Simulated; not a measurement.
# Li on Ag(100): change of the work function

How does Li on the hollow site change the work function of Ag(100) as the layer fills?

Main program and level: unnamed code; plane-wave DFT, RPBE, built-in PAW.

## 1. Set-up

The cell holds 4 atoms: 4 Ag. Cell: a = 2.892 Å, b = 2.892 Å, c = 24.135 Å, α = 90.0°, β = 90.0°, γ = 90.0°. Vacuum lies along c.

## 2. The clean slab

The bare slab comes first, as the zero from which every change is counted. The two lowest layers are held at bulk places and the upper ones relax. The dipole correction removes the false field that a one-sided slab makes across the periodic vacuum, so each face gets a flat vacuum level of its own.

input.yaml reads:

```yaml
crystal:
  lattice:
    - [2.8920667351, 0.0, 0.0]
    - [0.0, 2.8920667351, 0.0]
    - [0.0, 0.0, 24.135]
  atoms:
    - { symbol: Ag, position: [0.5, 0.5, 0.3729024239] }
    - { symbol: Ag, position: [0.0, 0.0, 0.4576341413] }
    - { symbol: Ag, position: [0.5, 0.5, 0.5423658587] }
    - { symbol: Ag, position: [0.0, 0.0, 0.6270975761] }
kpoints:
  mp_grid: { grid: [10, 10, 1] }
hamiltonian:
  xc: rpbe
scf:
  occupations: { method: fermi_dirac, width: 0.1 }
  convergence: { dr2_threshold: 1.0e-08 }
efield:
  axis: 3
  dipole_correction: true
  ramp_position: 0.97
  ramp_width: 0.06
relax:
  f_tol: 0.02
  max_steps: 60
  constraints: [{ sites: [0, 1] }]
output:
  write_potential: true
  write_density: true
  volumetric_format: npy
```

Command:

```sh
dft run input.yaml --threads 4 --pin off --max-ram 12288MiB --backend cpu --events-out ev --progress --plain --runs-dir out
```

Numbers of over 12 decimals in the logs are rounded to 6 here.

Output:

```text
Engine: dft, aarch64-unknown-linux-gnu
Pseudopotentials: kind: paw
Pseudopotential: Ag, paw, valence charge 19, recommended cutoff 420 eV (normal), Ag.paw
Functional definition: RPBE
  parameter kappa = 0.804
  parameter beta = 0.066725
  exchange = rpbe_x(kappa = kappa, mu = beta*pi^2/3)
  correlation = pbe_c(beta = beta)
Crystal: 4 atoms, lattice volume = 201.866 Å³
Basis set: ecut = 420 eV, 3917 PW (Γ), exchange–correlation on 40×40×324 points (8 copies of the dense FFT grid, shifted against one another)
Bands: 46, of which v1, the nominal top of the filled ones, is band 38 counted from 1 (37 counted from 0)
Symmetry: 8 space group operations
k-points: 21 of 100
Non-local potential: Ag, projectors of the file, l = 0: 3, l = 1: 2, l = 2: 2, l = 3: 1
PAW form: soft (Blöchl's): semilocal exchange-correlation on the pseudo side does not see the compensation charge
PAW frozen core: Ag, regenerated for the run's functional, and the local potential with it (the file was generated under x = pbe(κ = 0.804, μ = 0.219515), c = pbe(β = 0.066725))
PAW one-centre angular grid: Ag, 590 points (default); XC on 64 Gauss nodes
Initial density: superposition of atomic densities (neutral atoms: chi_scale 0, normalization atom), corrected by the library's trained network
Initial wavefunctions: pseudopotential atomic-orbital guess
Functional: x = rpbe, c = pbe(β = 0.066725)
SCF iter   1: F=—  HF=-30393.443073 eV  |F-HF|=—  |Δ(HF+E_count)|=         —  Δρ=3.57e-3  dr2=2.55e-2  ethr=1.77e-3  p=0.000 e·Å  D=3.51e-13 V/Å  ΔV_dip=-0.00 eV  dr2_dipole=2.47e-9  V_vac-E_F(+/−)=4.00/4.00 eV  ⟨swp⟩=7.9  Hψ=4121  notcnv=0  defer=6
efield: sawtooth ramp at fractional position 0.9700 (set: `efield.ramp_position`, or a place that a band, a saddle search or an elastic batch's reference lends), width 0.0600; the density the first Hamiltonian is built on has a dipole p = 0.000 e·Å; the dipole correction subtracts the counter field D = 3.51e-13 V/Å, which shifts the + side's vacuum level by -0.00 eV against the − side's; the planar-averaged density in the ramp window peaks in size at 4.8e-6 e/Å³
preconditioner: auto → LDOS  [insulator: Δε(μ)=0.285 eV  Ē_g=9.024 eV  σ=0.100 eV  W_gap=0.52  n_scr=44 (ndim 8)  ℏωp=17.3 eV  f_vac=0.610  D(μ)=0.86/eV (n_scr^D=6)  ε∞_Penn≈4.7  β→1.0]
SCF iter   2: F=—  HF=-30393.460051 eV  |F-HF|=—  |Δ(HF+E_count)|=   1.70e-2  Δρ=6.16e-3  dr2=6.49e-2  ethr=3.36e-5  p=-0.000 e·Å  D=-3.26e-6 V/Å  ΔV_dip=0.00 eV  dr2_dipole=5.10e-9  V_vac-E_F(+/−)=3.96/3.96 eV  ⟨swp⟩=2.6  Hψ=2125  notcnv=0  defer=36
SCF iter   3: F=—  HF=-30393.441172 eV  |F-HF|=—  |Δ(HF+E_count)|=   1.89e-2  Δρ=3.83e-4  dr2=2.03e-4  ethr=3.36e-5  p=0.000 e·Å  D=1.35e-6 V/Å  ΔV_dip=-0.00 eV  dr2_dipole=1.65e-9  V_vac-E_F(+/−)=3.99/3.99 eV  ⟨swp⟩=2.0  Hψ=1812  notcnv=0  defer=36
SCF iter   4: F=—  HF=-30393.441089 eV  |F-HF|=—  |Δ(HF+E_count)|=   8.35e-5  Δρ=1.98e-4  dr2=6.55e-5  ethr=2.67e-7  p=0.000 e·Å  D=8.87e-7 V/Å  ΔV_dip=-0.00 eV  dr2_dipole=2.80e-10  V_vac-E_F(+/−)=3.99/3.99 eV  ⟨swp⟩=3.0  Hψ=2027  notcnv=0  defer=36
SCF iter   5: F=—  HF=-30393.441109 eV  |F-HF|=—  |Δ(HF+E_count)|=   1.97e-5  Δρ=3.50e-5  dr2=3.02e-6  ethr=8.62e-8  p=0.000 e·Å  D=6.01e-7 V/Å  ΔV_dip=-0.00 eV  dr2_dipole=2.27e-11  V_vac-E_F(+/−)=3.99/3.99 eV  ⟨swp⟩=2.0  Hψ=1391  notcnv=0  defer=36
SCF iter   6: F=—  HF=-30393.441090 eV  |F-HF|=—  |Δ(HF+E_count)|=   1.86e-5  Δρ=8.06e-6  dr2=2.66e-7  ethr=3.97e-9  p=-0.000 e·Å  D=-6.10e-8 V/Å  ΔV_dip=0.00 eV  dr2_dipole=1.44e-11  V_vac-E_F(+/−)=3.99/3.99 eV  ⟨swp⟩=2.2  Hψ=1502  notcnv=0  defer=34
SCF iter   7: F=—  HF=-30393.441090 eV  |F-HF|=—  |Δ(HF+E_count)|=   7.73e-8  Δρ=3.48e-6  dr2=4.99e-8  ethr=3.50e-10  p=-0.000 e·Å  D=-6.55e-8 V/Å  ΔV_dip=0.00 eV  dr2_dipole=3.08e-14  V_vac-E_F(+/−)=3.99/3.99 eV  ⟨swp⟩=2.0  Hψ=1393  notcnv=0  defer=34
SCF iter   8: F=-30393.441090 eV  HF=-30393.441090 eV  |F-HF|=2.47e-9  |Δ(HF+E_count)|=   2.67e-9  Δρ=8.62e-7  dr2=1.73e-9  ethr=1.32e-11  p=-0.000 e·Å  D=-3.27e-8 V/Å  ΔV_dip=0.00 eV  dr2_dipole=1.11e-13  V_vac-E_F(+/−)=3.99/3.99 eV  ⟨swp⟩=9.0  Hψ=6092  notcnv=0
SCF 1 converged in 8 iterations: F = -30393.441090 eV  dr2 = 1.73e-9
  greatest PAW one-centre occupation: 1.000 electrons in one spin orbital (limit 2), on the Ag atom at site 1 (counted from 0), in its partial waves of l = 0
relax step   1: F+E_penalty+E_count = -30393.44108994 eV  Δ(F+E_penalty+E_count) = +0.000e0 eV  max|allowed force component| = 3.189e-1 eV/Å  Δτ_max = 0.0000 Å  (8 SCF iters, accepted)
Initial density: handed on by an earlier stage of this run
Initial wavefunctions: those handed on with the density
iter 1 solved again at ethr=4.07e-5 eV; its pass at ethr=3.10e-3 eV (dr2=3.09e-2 eV) is discarded
SCF iter   1: F=—  HF=-30393.493209 eV  |F-HF|=—  |Δ(HF+E_count)|=         —  Δρ=3.70e-3  dr2=2.69e-2  ethr=4.07e-5  p=0.000 e·Å  D=2.13e-7 V/Å  ΔV_dip=-0.00 eV  dr2_dipole=2.92e-4  V_vac-E_F(+/−)=4.01/4.01 eV  ⟨swp⟩=2.0  Hψ=3852  notcnv=0  defer=34
efield: sawtooth ramp at fractional position 0.9700 (set: `efield.ramp_position`, or a place that a band, a saddle search or an elastic batch's reference lends), width 0.0600; the density the first Hamiltonian is built on has a dipole p = 0.000 e·Å; the dipole correction subtracts the counter field D = 2.13e-7 V/Å, which shifts the + side's vacuum level by -0.00 eV against the − side's; the planar-averaged density in the ramp window peaks in size at 5.9e-7 e/Å³
preconditioner: auto → LDOS  [metal: Δε(μ)=0.168 eV  Ē_g=8.867 eV  σ=0.100 eV  W_gap=0.38  n_scr=44 (ndim 8)  ℏωp=17.3 eV  f_vac=0.603  D(μ)=0.98/eV (n_scr^D=6)  β→1.0]
SCF iter   2: F=—  HF=-30393.492530 eV  |F-HF|=—  |Δ(HF+E_count)|=   6.79e-4  Δρ=3.08e-3  dr2=3.09e-2  ethr=3.54e-5  p=0.001 e·Å  D=1.30e-3 V/Å  ΔV_dip=-0.03 eV  dr2_dipole=3.02e-3  V_vac-E_F(+/−)=3.96/4.00 eV  ⟨swp⟩=2.0  Hψ=1723  notcnv=0  defer=34
SCF iter   3: F=—  HF=-30393.485630 eV  |F-HF|=—  |Δ(HF+E_count)|=   6.90e-3  Δρ=6.57e-4  dr2=1.10e-3  ethr=3.54e-5  p=-0.001 e·Å  D=-6.45e-4 V/Å  ΔV_dip=0.02 eV  dr2_dipole=1.63e-4  V_vac-E_F(+/−)=4.02/4.00 eV  ⟨swp⟩=2.0  Hψ=1534  notcnv=0  defer=34
SCF iter   4: F=—  HF=-30393.485723 eV  |F-HF|=—  |Δ(HF+E_count)|=   9.36e-5  Δρ=6.46e-4  dr2=8.10e-4  ethr=1.45e-6  p=-0.001 e·Å  D=-7.02e-4 V/Å  ΔV_dip=0.02 eV  dr2_dipole=3.92e-6  V_vac-E_F(+/−)=4.02/4.00 eV  ⟨swp⟩=2.1  Hψ=1721  notcnv=0  defer=34
SCF iter   5: F=—  HF=-30393.485531 eV  |F-HF|=—  |Δ(HF+E_count)|=   1.92e-4  Δρ=1.08e-4  dr2=2.70e-5  ethr=1.07e-6  p=-0.001 e·Å  D=-9.02e-4 V/Å  ΔV_dip=0.02 eV  dr2_dipole=8.82e-9  V_vac-E_F(+/−)=4.02/4.00 eV  ⟨swp⟩=2.0  Hψ=1443  notcnv=0  defer=34
SCF iter   6: F=—  HF=-30393.485569 eV  |F-HF|=—  |Δ(HF+E_count)|=   3.77e-5  Δρ=2.76e-5  dr2=1.92e-6  ethr=3.56e-8  p=-0.001 e·Å  D=-1.00e-3 V/Å  ΔV_dip=0.02 eV  dr2_dipole=2.46e-7  V_vac-E_F(+/−)=4.02/4.00 eV  ⟨swp⟩=2.0  Hψ=1678  notcnv=0  defer=35
SCF iter   7: F=—  HF=-30393.485575 eV  |F-HF|=—  |Δ(HF+E_count)|=   6.73e-6  Δρ=5.80e-6  dr2=1.04e-7  ethr=2.53e-9  p=-0.001 e·Å  D=-1.06e-3 V/Å  ΔV_dip=0.03 eV  dr2_dipole=2.69e-8  V_vac-E_F(+/−)=4.03/4.00 eV  ⟨swp⟩=2.0  Hψ=1412  notcnv=0  defer=36
SCF iter   8: F=—  HF=-30393.485575 eV  |F-HF|=—  |Δ(HF+E_count)|=   6.36e-8  Δρ=3.85e-6  dr2=3.40e-8  ethr=1.37e-10  p=-0.001 e·Å  D=-1.08e-3 V/Å  ΔV_dip=0.03 eV  dr2_dipole=2.53e-9  V_vac-E_F(+/−)=4.03/4.00 eV  ⟨swp⟩=2.6  Hψ=1861  notcnv=0  defer=36
SCF iter   9: F=-30393.485575 eV  HF=-30393.485575 eV  |F-HF|=2.07e-10  |Δ(HF+E_count)|=   7.16e-9  Δρ=8.40e-7  dr2=1.69e-9  ethr=1.32e-11  p=-0.001 e·Å  D=-1.09e-3 V/Å  ΔV_dip=0.03 eV  dr2_dipole=1.43e-10  V_vac-E_F(+/−)=4.03/4.00 eV  ⟨swp⟩=6.8  Hψ=5942  notcnv=0
SCF 2 converged in 9 iterations: F = -30393.485575 eV  dr2 = 1.69e-9
relax step   2: F+E_penalty+E_count = -30393.48557543 eV  Δ(F+E_penalty+E_count) = -4.449e-2 eV  max|allowed force component| = 8.026e-2 eV/Å  Δτ_max = 0.1922 Å  (9 SCF iters, accepted)
SCF iter   1: F=—  HF=-30393.488554 eV  |F-HF|=—  |Δ(HF+E_count)|=         —  Δρ=1.04e-3  dr2=2.13e-3  ethr=2.83e-5  p=-0.001 e·Å  D=-1.09e-3 V/Å  ΔV_dip=0.03 eV  dr2_dipole=1.88e-5  V_vac-E_F(+/−)=4.03/4.01 eV  ⟨swp⟩=4.5  Hψ=2610  notcnv=0  defer=35
efield: sawtooth ramp at fractional position 0.9700 (set: `efield.ramp_position`, or a place that a band, a saddle search or an elastic batch's reference lends), width 0.0600; the density the first Hamiltonian is built on has a dipole p = -0.001 e·Å; the dipole correction subtracts the counter field D = -1.09e-3 V/Å, which shifts the + side's vacuum level by +0.03 eV against the − side's; the planar-averaged density in the ramp window peaks in size at 7.4e-7 e/Å³
preconditioner: auto → LDOS  [metal: Δε(μ)=0.196 eV  Ē_g=8.836 eV  σ=0.100 eV  W_gap=0.44  n_scr=44 (ndim 8)  ℏωp=17.3 eV  f_vac=0.601  D(μ)=1.02/eV (n_scr^D=6)  β→1.0]
SCF iter   2: F=—  HF=-30393.488613 eV  |F-HF|=—  |Δ(HF+E_count)|=   5.91e-5  Δρ=9.72e-4  dr2=2.81e-3  ethr=2.80e-6  p=-0.001 e·Å  D=-6.34e-4 V/Å  ΔV_dip=0.02 eV  dr2_dipole=3.15e-4  V_vac-E_F(+/−)=4.02/4.01 eV  ⟨swp⟩=2.1  Hψ=1842  notcnv=0  defer=35
SCF iter   3: F=—  HF=-30393.488013 eV  |F-HF|=—  |Δ(HF+E_count)|=   6.00e-4  Δρ=2.86e-4  dr2=1.69e-4  ethr=2.80e-6  p=-0.002 e·Å  D=-1.40e-3 V/Å  ΔV_dip=0.03 eV  dr2_dipole=1.51e-5  V_vac-E_F(+/−)=4.04/4.01 eV  ⟨swp⟩=2.0  Hψ=1532  notcnv=0  defer=35
SCF iter   4: F=—  HF=-30393.488000 eV  |F-HF|=—  |Δ(HF+E_count)|=   1.31e-5  Δρ=2.22e-4  dr2=9.07e-5  ethr=2.23e-7  p=-0.002 e·Å  D=-1.39e-3 V/Å  ΔV_dip=0.03 eV  dr2_dipole=5.84e-7  V_vac-E_F(+/−)=4.04/4.01 eV  ⟨swp⟩=2.1  Hψ=1674  notcnv=0  defer=35
SCF iter   5: F=—  HF=-30393.488010 eV  |F-HF|=—  |Δ(HF+E_count)|=   9.93e-6  Δρ=8.81e-5  dr2=1.50e-5  ethr=1.19e-7  p=-0.002 e·Å  D=-1.46e-3 V/Å  ΔV_dip=0.04 eV  dr2_dipole=1.27e-7  V_vac-E_F(+/−)=4.04/4.01 eV  ⟨swp⟩=2.0  Hψ=1211  notcnv=0  defer=35
SCF iter   6: F=—  HF=-30393.487992 eV  |F-HF|=—  |Δ(HF+E_count)|=   1.85e-5  Δρ=2.66e-5  dr2=1.26e-6  ethr=1.97e-8  p=-0.002 e·Å  D=-1.50e-3 V/Å  ΔV_dip=0.04 eV  dr2_dipole=6.83e-9  V_vac-E_F(+/−)=4.04/4.01 eV  ⟨swp⟩=2.0  Hψ=1437  notcnv=0  defer=35
SCF iter   7: F=—  HF=-30393.487990 eV  |F-HF|=—  |Δ(HF+E_count)|=   1.80e-6  Δρ=4.67e-6  dr2=4.62e-8  ethr=1.66e-9  p=-0.002 e·Å  D=-1.52e-3 V/Å  ΔV_dip=0.04 eV  dr2_dipole=1.40e-9  V_vac-E_F(+/−)=4.04/4.01 eV  ⟨swp⟩=2.0  Hψ=1671  notcnv=0  defer=35
SCF iter   8: F=-30393.487990 eV  HF=-30393.487990 eV  |F-HF|=3.50e-9  |Δ(HF+E_count)|=   1.37e-8  Δρ=8.02e-7  dr2=1.37e-9  ethr=1.32e-11  p=-0.002 e·Å  D=-1.53e-3 V/Å  ΔV_dip=0.04 eV  dr2_dipole=1.64e-10  V_vac-E_F(+/−)=4.04/4.01 eV  ⟨swp⟩=9.0  Hψ=5985  notcnv=0
SCF 3 converged in 8 iterations: F = -30393.487990 eV  dr2 = 1.37e-9
relax step   3: F+E_penalty+E_count = -30393.48798993 eV  Δ(F+E_penalty+E_count) = -2.414e-3 eV  max|allowed force component| = 1.070e-2 eV/Å  Δτ_max = 0.0562 Å  (8 SCF iters, accepted)
NSCF: frozen V_eff on 21 k-points
the band table was solved once a step of the walk had ended and its energy, with any forces and stress, was formed, with the checks that follow a solve (5068 applications of the Hamiltonian). They found nothing against the state; the energy, forces and stress were not computed again (output.eigenvalues in the input reference)
SCF converged after 8 iterations
Free energy (F): -30393.487990 eV
Harris-Foulkes:  -30393.487990 eV  (|F-HF|=3.50e-9)
Internal energy: -30393.453051 eV  (E = F + TS)
E sigma→0 (E₀):  -30393.470521 eV
Entropy (-TS):   -0.034939 eV (-8.735 meV/atom)
Fermi energy:    3.299277 eV
Dipole field:    D = -0.001545 V/Å  (p = -0.001724 e·Å, saw-weighted, corrected)
Work function:   Φ+ = 4.0426 eV   Φ− = 4.0053 eV
Levels:          The Fermi level and band energies are counted from a zero that moves with the ramp; work functions are not
--- Per-component energies (eV) ---
  E_band       = -1994.612126
  E_kinetic    = 2108.565165
  E_local      = -116757.982636  (includes V_loc(G=0)·N_el)
  E_nonlocal   = 317.832246
  E_hartree    = 57460.596571
  E_xc         = -738.430384
  E_vxc        = -936.067814  (∫ρ·V_xc dr)
  E_paw        = -15641.821874  (= ΣΔE_a)
  E_vpaw       = -1648.170332  (= ΣTr[D̂ρ^β])
  E_aug_tail   = 0.001341  (compensation charges beyond the density's cutoff)
  E_efield     = 0.000001  (sawtooth field / dipole correction)
  E_vefield    = 0.011558  (∫n·V_field dr)
  E_ewald      = 42858.229057
  E_core_change = -0.442538  (= ΣΔE_core)
  E_smearing   = -0.034939  (= −TS)
  E_closure    = -0.000000  (closes the sum)
  Σ components = -30393.487990   (vs F -30393.487990, Δ=0.00e0)
--- Forces (eV/Å), atoms counted from 1 ---
  atom   1  Ag     0.00000000     0.00000000    -0.29462759
  atom   2  Ag     0.00000000     0.00000000     0.29114062
  atom   3  Ag    -0.00000000     0.00000000    -0.00720671
  atom   4  Ag    -0.00000000     0.00000000     0.01069804
  max |Σ_I F_I| component: 4.36e-6 eV/Å
--- Band table (eV; the first three rows and the last of 21) ---
  k-point 0: bands = [... 34 lower, 0.1885, 0.2568, 0.3061, 0.3061, 0.5375, 2.9538, 4.4044, 7.0854, ... 4 higher]
  k-point 1: bands = [... 34 lower, 0.0528, 0.0984, 0.1949, 0.3307, 0.9408, 3.2329, 4.7823, 7.2579, ... 4 higher]
  k-point 2: bands = [... 34 lower, -0.0194, 0.0091, 0.1851, 0.3079, 1.5995, 3.9440, 5.7266, 7.7712, ... 4 higher]
  k-point 20: bands = [... 34 lower, 0.6891, 0.7458, 5.8659, 5.8659, 7.5963, 7.5963, 9.9589, 9.9589, ... 4 higher]
--- Relaxed structure (3 steps of the walk, 3 accepted, 0 SCFs on fresh bases) ---
  F+E_penalty+E_count = -30393.48798993 eV   max|allowed force component| = 1.070e-2 eV/Å
  atoms:
    - { symbol: Ag, position: [0.5, 0.5, 0.3729024239] }
    - { symbol: Ag, position: [0.0, 0.0, 0.4576341413] }
    - { symbol: Ag, position: [0.5, 0.5, 0.548380] }
    - { symbol: Ag, position: [0, 0.0, 0.637390] }
```

Run time: 14 s. Hardware: 4 threads of Arm Neoverse V1, shared host; peak memory 0.53 GiB.

Step by step:

| step | energy less that of the first step (eV) | largest force component (eV/Å) |
| --- | --- | --- |
| 1 | 0.0000 | 0.3189 |
| 2 | -0.0445 | 0.0803 |
| 3 | -0.0469 | 0.0107 |

The run keeps the 8 symmetry operations that it works with, so distortions that break them were not tested.

The atoms that moved most (Å):

| atom | dx | dy | dz | length |
| --- | --- | --- | --- | --- |
| Ag4 | 0.000 | 0.000 | 0.248 | 0.248 |
| Ag3 | 0.000 | 0.000 | 0.145 | 0.145 |

Final coordinates:

```xyz
4
Lattice="2.8921 0.0000 0.0000 0.0000 2.8921 0.0000 0.0000 0.0000 24.1350" Properties=species:S:1:pos:R:3
Ag    1.4460    1.4460    9.0000
Ag    0.0000    0.0000   11.0450
Ag    1.4460    1.4460   13.2351
Ag    0.0000    0.0000   15.3834
```

Numbers from this step:

| Quantity | Value |
| --- | --- |
| energy at zero smearing | -30393.4705 eV |
| work function, upper face | 4.043 eV |
| work function, lower face | 4.005 eV |
| dipole along the normal | -0.001724 e·Å |
| step between the vacuum levels | 0.03728 eV |

Running mean over 2.045 Å of the planar mean; the ramp of the sawtooth is left out. Electron's electrostatic potential energy less the Fermi level against z:

z (Å), electron's electrostatic potential energy less the Fermi level (eV) and a bar from the least value:
```
      3.0       4.01 ##############################
      3.5       4.01 ##############################
      4.0       4.00 ##############################
      4.5       4.00 ##############################
      5.0       4.00 ##############################
      5.5       3.99 ##############################
      6.0       3.95 ##############################
      6.5       3.82 #############################
      7.0       3.39 ############################
      7.5       1.71 #######################
      8.0      -1.47 ##############
      8.5      -4.50 #####
      9.0      -5.83 #
      9.5      -6.08 
     10.0      -6.13 
     10.5      -6.14 
     11.0      -6.07 
     11.5      -5.63 ##
     12.0      -5.19 ###
     12.5      -5.31 ##
     13.0      -5.81 #
     13.5      -5.85 #
     14.0      -5.50 ##
     14.5      -5.43 ##
     15.0      -5.68 #
     15.5      -5.59 ##
     16.0      -3.86 #######
     16.5      -0.62 ################
     17.0       2.31 #########################
     17.5       3.58 #############################
     18.0       3.91 ##############################
     18.5       4.00 ##############################
     19.0       4.03 ##############################
     19.5       4.04 ##############################
     20.0       4.04 ##############################
     20.5       4.04 ##############################
     21.0       4.04 ##############################
```

The relaxation took 3 steps and lowered the energy by 0.047 eV; the largest force on the free atoms ends at 0.011 eV/Å.

The work function of the upper face is 4.04 eV.

[end of part 1 of 5]

[Logs are printed without paths, hosts, clocks, repeated set-up lines and the standing remarks that a program may print on its own settings, such as how far it seeks lower states.]

[Hosts, paths, dates, database ids (printed as entryN), source tags and the programs' standing remarks are cut or masked in the printed files.]

[Maps of the electrostatic potential energy from the program leave out the sawtooth potential of an applied field or a dipole correction, so their vacuum need not be flat; planar profiles and work functions include it.]
